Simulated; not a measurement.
## blue phosphorene 5 layers, AB: dipole of the cell against applied field, fitted and tested on a withheld row

System: blue phosphorene 5 layers, AB, 10 P in the cell. Cell as run: a = 3.295, b = 3.295, c = 34.509 Å, angles 90.0, 90.0, 120.0°, 10 atoms. From the study “5-layer blue phosphorene (AB) in a perpendicular field”.

Method: plane-wave DFT, PBEsol-D3(BJ), built-in PAW (set soft_1); response to a field along the normal, atoms held; PAW set soft_1. The program's warnings: vacuum below Fermi and xc potential rough in thin density. There is no gap over 0.03 eV, with or without the field.

The table, with one value held back:

```csv
applied field (V/Å),dipole of the cell (e·Å)
-0.3,-0.3064
-0.1,-0.1124
0,-0.0158
0.1,?
0.5,0.4594
```

Choose a law, fit it, and give the withheld dipole of the cell (applied field = 0.1 V/Å).

**Law.** In a weak field the induced dipole is proportional to the field, so the points should lie on a straight line whose intercept is the permanent dipole. In symbols, p = c0 + c1 F, with dipole of the cell in e·Å.

**Fit.** Least squares on 4 rows: the means are 0.025 for F and 0.0062 for the value; the sums about the means are Sxx = 0.3475 and Sxy = 0.33224. So c1 = Sxy/Sxx = 0.956086 and c0 = 0.0062 − c1 × 0.025 = -0.017702.

```csv
applied field (V/Å),computed,fit,computed − fit
-0.3,-0.3064,-0.30453,-0.00187
-0.1,-0.1124,-0.11331,0.00091
0,-0.0158,-0.01770,0.00190
0.5,0.4594,0.46034,-0.00094
```

The slope, 0.956 e Å²/V, is the response of the cell; times 14.40 eV Å it is a polarisability volume α of 13.8 Å³. Over the cell's area of 9.405 Å², 4πα/A = 18.4 Å, which in a slab model is d (1 − 1/ε).

**Prediction.** At applied field = 0.1 V/Å the law predicts 0.07791 e·Å. The computed value is 0.0804 e·Å, 0.00249 above the prediction. The row lies between fitted rows, so this is an interpolation. The miss is 1.7 times the rms residual of the fit, 0.00149.

Measured cost of this study's runs, whether or not they are used above (PBEsol-D3(BJ), P, 10 atoms, k-mesh 18×18×1, cutoff 420 eV), all on 4 threads of Arm Neoverse V1, shared host:

| run | runs | wall time |
| --- | --- | --- |
| SCF, bands and DOS | 2 | 50 s each |
| SCF and bands | 3 | 25 to 29 s each |

[Logs are printed without paths, hosts, clocks, repeated set-up lines and the standing remarks that a program may print on its own settings, such as how far it seeks lower states.]

[Hosts, paths, dates, database ids (printed as entryN), source tags and the programs' standing remarks are cut or masked in the printed files.]

[Maps of the electrostatic potential energy from the program leave out the sawtooth potential of an applied field or a dipole correction, so their vacuum need not be flat; planar profiles and work functions include it.]
